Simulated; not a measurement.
# Band gap of GeH/GeH (chair multilayer) from density functionals to GW

Which level of theory is worth its cost for the gap of GeH/GeH (chair multilayer)?

Method: density functionals, hybrids and G0W0, plane waves, PAW.

### 1. Starting point

The cell holds 8 atoms: 4 Ge and 4 H. Cell: a = 4.047 Å, b = 4.047 Å, c = 40.600 Å, α = 90.0°, β = 90.0°, γ = 120.0°. Regions: layer 1 (GeH), 4 atoms (2 Ge and 2 H); layer 2 (GeH), 4 atoms (2 Ge and 2 H). Vacuum lies along c.

The structure was relaxed with PBE-D3(BJ). At the settings of the band run the largest force is still 0.05 eV/Å. The runs that relaxed it are not among those shown. The Coulomb interaction is cut off across the vacuum.

### 2. PBE on the 6×6×1 mesh

Levels along a band path, at the cheap level, show where the edges lie and whether the meshes to come will hold them.

This step: DFT, PBE, plane waves, PAW; PAW set soft_1.

input.yaml

```yaml
crystal:
  lattice:
    - [4.0468565265, 0.0, 0.0]
    - [-2.0234282633, 3.5046805574, 0.0]
    - [0.0, 0.0, 40.6]
  atoms:
    - { symbol: Ge, position: [0.3333333333, 0.6666666667, 0.4493656809] }
    - { symbol: Ge, position: [0.6666666667, 0.3333333333, 0.4312639235] }
    - { symbol: H, position: [0.3333333333, 0.6666666667, 0.4874590013] }
    - { symbol: H, position: [0.6666666667, 0.3333333333, 0.3930794254] }
    - { symbol: Ge, position: [0.3333333333, 0.6666666667, 0.5687360765] }
    - { symbol: Ge, position: [0.6666666667, 0.3333333333, 0.5506343191] }
    - { symbol: H, position: [0.3333333333, 0.6666666667, 0.6069205746] }
    - { symbol: H, position: [0.6666666667, 0.3333333333, 0.5125409987] }
  periodic: [true, true, false]
kpoints:
  mp_grid: { grid: [6, 6, 1] }
  band_path:
    path:
      - [0, 0, 0]
      - [0.5, 0, 0]
      - [0.3333333333333, 0.3333333333333, 0]
      - [0, 0, 0]
    npoints: 10
hamiltonian:
  xc: pbe
  pseudopotentials: { kind: paw, paw: { folder: soft_1 } }
scf:
  occupations: { method: fermi_dirac, width: 0.02 }
  n_extra_bands: 6
output:
  eigenvalues: true
  forces: true
  stress: true
  write_density: true
  write_potential: true
  elf: true
  volumetric_format: npy
```

Launch:

```console
dft run input.yaml --threads 4 --pin off --max-ram 17510MiB --backend cpu --events-out ev --progress --plain --runs-dir out
```

Numbers of over 12 decimals in the logs are rounded to 6 here.

Log:

```text
scf.n_extra_bands = 6 over 30 filled bands (N_el = 60.0): the run solves 36 bands
Engine: dft, x86_64-unknown-linux-gnu
Pseudopotentials: kind: paw
Pseudopotential: Ge, paw, valence charge 14, recommended cutoff 420 eV (normal), soft_1/Ge.paw
Pseudopotential: H, paw, valence charge 1, recommended cutoff 420 eV (normal), soft_1/H.paw
Functional definition: PBE
  parameter kappa = 0.804
  parameter beta = 0.066725
  exchange = pbe_x(kappa = kappa, mu = beta*pi^2/3)
  correlation = pbe_c(beta = beta)
Crystal: 8 atoms, lattice volume = 575.827 Å³
Basis set: ecut = 420 eV, 11295 PW (Γ), exchange–correlation on 60×60×576 points (8 copies of the dense FFT grid, shifted against one another)
Bands: 36, of which v1, the nominal top of the filled ones, is band 30 counted from 1 (29 counted from 0)
Symmetry: 12 space group operations
Space group: P-3m1 (ITA 164), of the structure as read, at distance tolerance 8.3e-5 Å
k-points: 7 of 36
Non-local potential: Ge, projectors of the file, l = 0: 2, l = 1: 2, l = 2: 3, l = 3: 1
Non-local potential: H, projectors of the file, l = 0: 2, l = 1: 1
PAW form: soft (Blöchl's): semilocal exchange-correlation on the pseudo side does not see the compensation charge
PAW one-centre angular grid: Ge, 590 points (default); XC on 64 Gauss nodes
PAW one-centre angular grid: H, 110 points (default); XC on 64 Gauss nodes
Initial density: superposition of atomic densities (neutral atoms: chi_scale 0, normalization atom)
Initial wavefunctions: pseudopotential atomic-orbital guess
Functional: x = pbe(κ = 0.804, μ = 0.219515), c = pbe(β = 0.066725)
SCF iter   1: F=—  HF=-17243.507372 eV  |F-HF|=—  |Δ(HF+E_count)|=         —  Δρ=2.73e-2  dr2=3.52e0  ethr=3.10e-3  ⟨swp⟩=10.9  Hψ=1314  notcnv=0
preconditioner: auto → Resta (q_TF=auto, 1.872 Å⁻¹)  ε∞=1.6  [insulator: Δε(μ)=0.991 eV  Ē_g=9.140 eV  σ=0.020 eV  W_gap=1.00  n_scr=66 (ndim 8)  ℏωp=6.9 eV  f_vac=0.733  D(μ)=0.00/eV (n_scr^D=0)  ε∞_Penn≈1.6  vacuum switching on, ρ_ref=6.1e-3 e/Å³]
SCF iter   2: F=—  HF=-17242.725697 eV  |F-HF|=—  |Δ(HF+E_count)|=   7.82e-1  Δρ=1.18e-2  dr2=7.11e-1  ethr=3.10e-3  ⟨swp⟩=3.0  Hψ=405  notcnv=0  defer=11
SCF iter   3: F=—  HF=-17242.572923 eV  |F-HF|=—  |Δ(HF+E_count)|=   1.53e-1  Δρ=1.75e-3  dr2=5.86e-2  ethr=1.19e-3  ⟨swp⟩=3.6  Hψ=390  notcnv=0  defer=11
SCF iter   4: F=—  HF=-17242.566628 eV  |F-HF|=—  |Δ(HF+E_count)|=   6.29e-3  Δρ=9.51e-4  dr2=2.27e-2  ethr=9.76e-5  ⟨swp⟩=5.0  Hψ=446  notcnv=0  defer=11
SCF iter   5: F=—  HF=-17242.563855 eV  |F-HF|=—  |Δ(HF+E_count)|=   2.77e-3  Δρ=3.78e-4  dr2=2.17e-3  ethr=3.79e-5  ⟨swp⟩=3.3  Hψ=373  notcnv=0  defer=11
SCF iter   6: F=—  HF=-17242.563930 eV  |F-HF|=—  |Δ(HF+E_count)|=   7.44e-5  Δρ=8.11e-5  dr2=8.75e-5  ethr=3.62e-6  ⟨swp⟩=3.6  Hψ=510  notcnv=0  defer=11
SCF iter   7: F=—  HF=-17242.563988 eV  |F-HF|=—  |Δ(HF+E_count)|=   5.84e-5  Δρ=2.33e-5  dr2=2.57e-6  ethr=1.46e-7  ⟨swp⟩=2.4  Hψ=474  notcnv=0  defer=11
SCF iter   8: F=—  HF=-17242.563992 eV  |F-HF|=—  |Δ(HF+E_count)|=   3.57e-6  Δρ=4.99e-6  dr2=1.53e-7  ethr=4.29e-9  ⟨swp⟩=3.4  Hψ=495  notcnv=0  defer=11
SCF iter   9: F=-17242.563992 eV  HF=-17242.563992 eV  |F-HF|=1.38e-8  |Δ(HF+E_count)|=   2.34e-7  Δρ=1.22e-6  dr2=9.77e-9  ethr=1.67e-10  ⟨swp⟩=23.9  Hψ=2350  notcnv=0
SCF 1 converged in 9 iterations: F = -17242.563992 eV  dr2 = 9.77e-9
[...]
NSCF: frozen V_eff on 31 k-points
WARN: The output density's exchange-correlation potential varies sharply where the density is thin. Do not read a vacuum level from v_tot or v_xc, or from such a field of the output density. On a cell that repeats whose density bears no net charge and no dipole along the vacuum's axis use v_es (v_loc + v_h of the components); under efield.dipole_correction with no amplitude use v_es + v_field, which holds any externa [...]
SCF converged after 9 iterations
Free energy (F): -17242.563992 eV
Harris-Foulkes:  -17242.563992 eV  (|F-HF|=1.38e-8)
Internal energy: -17242.563992 eV  (E = F + TS)
E sigma→0 (E₀):  -17242.563992 eV
Fermi energy:    -4.394776 eV
--- Per-component energies (eV) ---
  E_band       = -1346.824984
  E_kinetic    = 422.013157
  E_local      = -176777.996103  (includes V_loc(G=0)·N_el)
  E_nonlocal   = 876.602444
  E_hartree    = 87805.823550
  E_xc         = -319.696600
  E_vxc        = -303.074434  (∫ρ·V_xc dr)
  E_paw        = -8059.663323  (= ΣΔE_a)
  E_vpaw       = -1176.017684  (= ΣTr[D̂ρ^β])
  E_aug_tail   = -0.003645  (compensation charges beyond the density's cutoff)
  E_ewald      = 78810.356527
  E_smearing   = -0.000000  (= −TS)
  E_closure    = 0.000000  (closes the sum)
  Σ components = -17242.563992   (vs F -17242.563992, Δ=0.00e0)
--- Forces (eV/Å), atoms counted from 1 ---
  atom   1  Ge    -0.00000000     0.00000000    -0.04964273
  atom   2  Ge     0.00000000    -0.00000000    -0.05114218
  atom   3  H      0.00000000    -0.00000000    -0.00839535
  atom   4  H     -0.00000000     0.00000000    -0.01419031
  atom   5  Ge    -0.00000000     0.00000000     0.05114218
  atom   6  Ge     0.00000000    -0.00000000     0.04964273
  atom   7  H      0.00000000    -0.00000000     0.01419031
  atom   8  H     -0.00000000     0.00000000     0.00839535
  max |Σ_I F_I| component: 6.94e-18 eV/Å
--- 2D stress c σ (N/m, compression-positive) ---
        1.026737       0.000000       0.000000
        0.000000       1.026737       0.000000
        0.000000       0.000000       0.000000
  P = ½ c Tr σ = 1.0267 N/m
--- Band table (eV; the first three rows and the last of 7) ---
  k-point 0: bands = [... 26 lower, -4.9403, -4.9403, -4.8865, -4.8865, -3.9183, -3.6350, -1.0468, -0.7842, ... 2 higher]
  k-point 1: bands = [... 26 lower, -6.9564, -6.5523, -5.4614, -5.4020, -2.5315, -2.3878, -1.0698 (-1.0698°), -0.7318 (-0.7318°), ... 2 higher]
  k-point 2: bands = [... 26 lower, -7.5799, -7.3531, -6.1815, -6.1179, -2.9527, -2.6774, -1.0485, -0.5975 (-0.5975°), ... 2 higher]
  k-point 6: bands = [... 26 lower, -8.2030, -8.1135, -7.7134, -7.7134, -1.1101, -0.9031, -0.9031, -0.0447, ... 2 higher]
  ° read free of the cell's end (the report's vacuum.weakly_bound_levels)
```

Run time: 2.9 s. Hardware: 4 threads of AMD EPYC 9R45, shared host; peak memory 1 GiB; 11 s of CPU time.

Numbers from this step:

- filled bands: 30
- gap: 0.9682 eV
- valence top at: Γ
- conduction bottom at: Γ
- least direct gap: 0.9682 eV
- cell height: 40.6 Å
- thickness between outer atoms: 8.682 Å
- ionisation potential (top face): 4.887 eV
- electron affinity (top face): 3.918 eV

The gap is direct, at Γ.

### 3. PBE+SOC on the 6×6×1 mesh

The many-body steps leave out spin-orbit coupling, so its effect is taken from a two-component run, with twice the bands.

This step: DFT, PBE with spin-orbit coupling, plane waves, PAW; PAW set soft_1.

input.yaml, as its differences from that of step 2:

```diff
@@ -18,14 +18,13 @@
   band_path:
-    path:
-      - [0, 0, 0]
-      - [0.5, 0, 0]
-      - [0.3333333333333, 0.3333333333333, 0]
-      - [0, 0, 0]
-    npoints: 10
+    path: [[0.0, 0.0, 0.0], [0.5, 0.0, 0.0], [0.3333333333, 0.3333333333, 0.0]]
+    npoints: 1
 hamiltonian:
   xc: pbe
-  pseudopotentials: { kind: paw, paw: { folder: soft_1 } }
+  pseudopotentials: { kind: paw_fr, paw: { folder: soft_1 } }
 scf:
   occupations: { method: fermi_dirac, width: 0.02 }
-  n_extra_bands: 6
+  n_extra_bands: 12
+magnetization:
+  noncollinear: true
+  spin_orbit: true
 output:
@@ -34,5 +33 @@
   stress: true
-  write_density: true
-  write_potential: true
-  elf: true
-  volumetric_format: npy
```

Log:

```text
[...]
non-collinear run that drives no moment, with spin-orbit: no starting moment large enough to seed its density (crystal.atoms[].spin), no starting occupations that ask for one, no magnetisation constraint and no magnetic field, so the semilocal B_xc is pinned to zero
Crystal: 8 atoms, lattice volume = 575.827 Å³
Basis set: ecut = 420 eV, 11295 PW (Γ), exchange–correlation on 60×60×576 points (8 copies of the dense FFT grid, shifted against one another)
Bands: 72, of which v1, the nominal top of the filled ones, is band 60 counted from 1 (59 counted from 0)
Symmetry: 12 space group operations + 12 with time reversal
[...]
k-points: 7 of 36
Projection manifold: j_resolved (fully-relativistic pseudo-atomic orbitals)
[...]
atom   5  Ge    -0.00000000     0.00000000     0.05152372
  atom   6  Ge     0.00000000    -0.00000000     0.04921043
  atom   7  H      0.00000000    -0.00000000     0.01242058
  atom   8  H     -0.00000000     0.00000000     0.01015633
  max |Σ_I F_I| component: 3.30e-17 eV/Å
--- 2D stress c σ (N/m, compression-positive) ---
        1.014026      -0.000000       0.000000
        0.000000       1.014026       0.000000
        0.000000       0.000000       0.000000
  P = ½ c Tr σ = 1.0140 N/m
--- Band table (eV; the first three rows and the last of 7) ---
  k-point 0: bands = [... 56 lower, -4.8463, -4.8463, -4.7912, -4.7912, -3.9167, -3.9167, -3.6346, -3.6346, ... 8 higher]
  k-point 1: bands = [... 56 lower, -5.4595, -5.4595, -5.3999, -5.3999, -2.5319, -2.5319, -2.3879, -2.3879, ... 8 higher]
  k-point 2: bands = [... 56 lower, -6.1800, -6.1800, -6.1164, -6.1164, -2.9518, -2.9518, -2.6765, -2.6765, ... 8 higher]
  k-point 6: bands = [... 56 lower, -7.7256, -7.7256, -7.6973, -7.6973, -1.1093, -1.1093, -0.9127, -0.9127, ... 8 higher]
  ° read free of the cell's end (the report's vacuum.weakly_bound_levels)
[key lines of the parts left out:]
SCF converged after 9 iterations
Magnetization: |M| = 0.0000 μB,  M = (+0.0000, +0.0000, +0.0000) μB
Free energy (F): -17242.960162 eV
Fermi energy:    -4.353345 eV
```

Elapsed: 11 s, on 4 threads; peak memory 2.7 GiB; 41 s of CPU time.

This step gave:

| Property | Result |
| --- | --- |
| gap | 0.8745 eV |
| valence top at | Γ |
| conduction bottom at | Γ |
| least direct gap | 0.8745 eV |
| cell height | 40.6 Å |
| thickness between outer atoms | 8.682 Å |
| ionisation potential (top face) | 4.791 eV |
| electron affinity (top face) | 3.917 eV |

The gap stands −0.09 eV against PBE.

### 4. HSE06 on the 3×3×1 mesh

HSE06 mixes in a quarter of exact exchange at short range. Exchange couples all pairs of k points, which makes a full band path dear, so levels are read on the mesh and at chosen points.

This step: DFT, HSE06, plane waves, PAW; PAW set soft_1.

input.yaml, as its differences from that of step 3:

```diff
@@ -16,3 +16,3 @@
 kpoints:
-  mp_grid: { grid: [6, 6, 1] }
+  mp_grid: { grid: [3, 3, 1] }
   band_path:
@@ -21,13 +21,8 @@
 hamiltonian:
-  xc: pbe
-  pseudopotentials: { kind: paw_fr, paw: { folder: soft_1 } }
+  xc: hse06
+  pseudopotentials: { kind: paw, paw: { folder: soft_1 } }
 scf:
-  occupations: { method: fermi_dirac, width: 0.02 }
-  n_extra_bands: 12
-magnetization:
-  noncollinear: true
-  spin_orbit: true
+  occupations: { method: fixed }
+  n_extra_bands: 6
 output:
   eigenvalues: true
-  forces: true
-  stress: true
```

Log:

```text
[...]
davidson cushion auto → on  (no smearing: the cushion is to keep the highest requested band from converging to the state above it; pin scf.eigensolver.cushion to override)
Crystal: 8 atoms, lattice volume = 575.827 Å³
Basis set: ecut = 420 eV, 11295 PW (Γ)
Bands: 36, of which v1, the nominal top of the filled ones, is band 30 counted from 1 (29 counted from 0)
[... 1 set-up line as in the run before ...]
[...]
k-points: 3 of 9
[...]
Internal energy: -17245.619205 eV  (E = F + TS)
E sigma→0 (E₀):  -17245.619205 eV
Fermi energy:    -5.276477 eV
[...]
--- Band table (eV) ---
  k-point 0: bands = [... 26 lower, -5.3343, -5.3343, -5.2765, -5.2765, -3.4183, -3.1912, -0.7359, -0.5257, ... 2 higher]
  k-point 1: bands = [... 26 lower, -8.2914, -8.0164, -6.6603, -6.5928, -2.5561, -2.2593, -0.5869, -0.2001, ... 2 higher]
  k-point 2: bands = [... 26 lower, -8.7931, -8.7008, -8.4168, -8.4168, -0.7720, -0.4090, -0.4090, 0.3576, ... 2 higher]
  the weakly bound empty levels are not read free of the cell's end (exact_exchange)
[key lines of the parts left out:]
Free energy (F): -17245.619205 eV
```

Run time: 32 s. Hardware: 4 threads; peak memory 4.3 GiB.

This step gave:

```
gap                             : 1.858 eV
valence top at                  : Γ
conduction bottom at            : Γ
least direct gap                : 1.858 eV
ionisation potential (top face) : 5.276 eV
electron affinity (top face)    : 3.418 eV
```

The gap stands +0.89 eV against PBE.

### 5. G0W0@PBE, 3×3×1 mesh, 462 empty bands, screening to 50 eV, PAW set soft_1 files

Now the one-shot GW correction: screening in the RPA, then the self-energy of the levels asked for. This step takes PAW set soft_1 files.

This step: G0W0 on PBE, plane waves, PAW; PAW set soft_1.

input.yaml, as its differences from that of step 4:

```diff
@@ -17,7 +17,4 @@
   mp_grid: { grid: [3, 3, 1] }
-  band_path:
-    path: [[0.0, 0.0, 0.0], [0.5, 0.0, 0.0], [0.3333333333, 0.3333333333, 0.0]]
-    npoints: 1
 hamiltonian:
-  xc: hse06
+  xc: pbe
   pseudopotentials: { kind: paw, paw: { folder: soft_1 } }
@@ -25,4 +22,8 @@
   occupations: { method: fixed }
-  n_extra_bands: 6
-output:
-  eigenvalues: true
+  convergence: { dr2_threshold: 1.0e-10 }
+gw:
+  n_empty_bands: 462
+  ecut_chi: 50.0
+  qp_bands: [v2, c2]
+  qp_kpoints: band_edges
+  screening: { model: contour_deformation }
```

Log:

```text
[...]
Crystal: 8 atoms, lattice volume = 575.827 Å³
Basis set: ecut = 420 eV, 11295 PW (Γ)
Bands: 38, of which v1, the nominal top of the filled ones, is band 30 counted from 1 (29 counted from 0)
[... 1 set-up line as in the run before ...]
[...]
k-points: 3 of 9
[...]
0    31     -3.8591   -10.0336    -3.7506   -14.3184  0.7053    -3.3054    -3.3249  root
     0    32     -3.5808    -9.5280    -3.7879   -13.7540  0.6946    -3.1273    -3.1426  root
     1    29     -6.1045   -15.3670     2.1543   -13.0104  0.6841    -6.3094    -6.3067  root
     1    30     -6.0402   -15.4360     2.1309   -13.1151  0.6865    -6.2323    -6.2302  root
     1    31     -2.8822    -7.3573    -3.8143   -11.3789  0.7089    -2.6721    -2.6750  root
     1    32     -2.6067    -7.6907    -3.9419   -11.8757  0.6954    -2.3591    -2.3637  root
[key lines of the parts left out:]
SCF converged after 12 iterations
Free energy (F): -17241.851975 eV
Fermi energy:    -4.804688 eV
```

Elapsed: 16 s, on 4 threads; peak memory 3 GiB.

This step gave:

* bands summed: 492
* plane waves in the screening matrix: 485
* G0W0 gap on the mesh: 1.601 eV
* k of the valence top: 0, 0, 0
* k of the conduction bottom: 0, 0, 0
* starting gap on the mesh: 0.9456 eV
* least direct G0W0 gap on the computed points: 1.601 eV

The gap on the mesh goes from 0.95 eV to 1.60 eV, a correction of +0.66 eV. Between the two edge states, bare exchange in place of the xc potential would open the gap by 6.28 eV, and correlation takes back 5.62 eV. The start differs from the 0.97 eV found before because the density comes from another mesh.

### 6. The ladder

Times are wall times on 4 threads of AMD EPYC 9R45, shared host, good to a factor of about two. G0W0 rows are gaps on the mesh, lowered by the amount that the mesh misses the start's edges, a rough step that assumes the same correction there, and left as they are where G0W0 moved an edge. Each GW time includes its own self-consistent start, and the row with a band path holds that path's cost.

```
   level   mesh  empty bands, cutoff  gap (eV)  least direct gap (eV)   time
     PBE  6×6×1                    -      0.97                   0.97  2.9 s
 PBE+SOC  6×6×1                    -      0.87                   0.87   11 s
   HSE06  3×3×1                    -      1.86                   1.86   32 s
G0W0@PBE  3×3×1           462, 50 eV      1.60                      -   16 s
```

### 7. What came out

* PBE: 0.97 eV
* PBE+SOC: 0.87 eV
* HSE06: 1.86 eV
* G0W0@PBE: 1.60 eV (492 bands)
* how G0W0 is read: gap on the mesh, lowered by the amount that the mesh misses the start's edges, a rough step that assumes the same correction there
* known limits: not at the basis limit; coarse mesh for a sheet; no spin-orbit coupling

No functional comes within 0.25 eV of G0W0@PBE. Of the functionals, HSE06 lies nearest G0W0@PBE (+0.26 eV), at 2.0 times its time. Spin-orbit coupling changes the PBE gap by −0.09 eV; only rows marked SOC hold it. Bands and cutoff are finite, so the gap is not at the basis limit. The miss can reach some tenths of an eV and take either sign; the mesh is an error of its own. The mesh in the plane is coarse for a sheet; gap and any exciton binding can still move on denser ones.

[Paths, hosts, dates, memory and timing lines, banners, echoed tables and standing remarks are left out of the program output.]

[Logs are printed without paths, hosts, clocks, repeated set-up lines and the standing remarks that a program may print on its own settings, such as how far it seeks lower states.]

[Runs of the session that timed out or met a known fault of the program may be left out.]

[Cells called generated may have been cut or substituted from an entry of the Crystallography Open Database or the Materials Project.]

[Hosts, paths, dates, database ids (printed as entryN), source tags and the programs' standing remarks are cut or masked in the printed files.]
